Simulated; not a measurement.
# Calculated records

```
BaNiCl6, from a guessed structure to a relaxed one
1.0
     4.58767    2.64869    2.55554
    -4.58767    2.64869    2.55554
     0.00000   -5.29738    2.55554
Ba Ni Cl
1 1 6
Direct
  0.50000 0.50000 0.50000
  0.00000 0.00000 0.00000
  0.71756 0.71756 0.05906
  0.05906 0.71756 0.71756
  0.71756 0.05906 0.71756
  0.94094 0.28244 0.28244
  0.28244 0.28244 0.94094
  0.28244 0.94094 0.28244
# method: DFT, PBEsol, plane-wave PAW, files of the set soft_1, scalar-relativistic, ferromagnetic start, cell and ions relaxed at zero pressure; PAW set soft_1
# program: unnamed code
# settings: cutoff 420 eV, 5×5×5 k-mesh, Fermi-Dirac occupations, smearing width 0.05 eV, collinear spin, PAW set soft 1, starting moments 0 1 0 0 0 0 0 0 μB
# cost: 1 run, 62 s in all on 4 threads of Arm Neoverse V1, shared host (the runs of this entry)
# notes: The program’s warnings: seeded moment not kept. Spin-orbit coupling is left out, which can matter for elements this heavy.
# space group, relaxed: R-3m
# conventional cell: a = 9.175, b = 9.175, c = 7.667 Å; α = 90.0°, β = 90.0°, γ = 120.0°
# volume per atom: 23.29 Å³ (guess 25.62)
# total moment: 0.00 μB in the cell of 8 atoms
```

[Logs are printed without paths, hosts, clocks, repeated set-up lines and the standing remarks that a program may print on its own settings, such as how far it seeks lower states.]

[Hosts, paths, dates, database ids (printed as entryN), source tags and the programs' standing remarks are cut or masked in the printed files.]
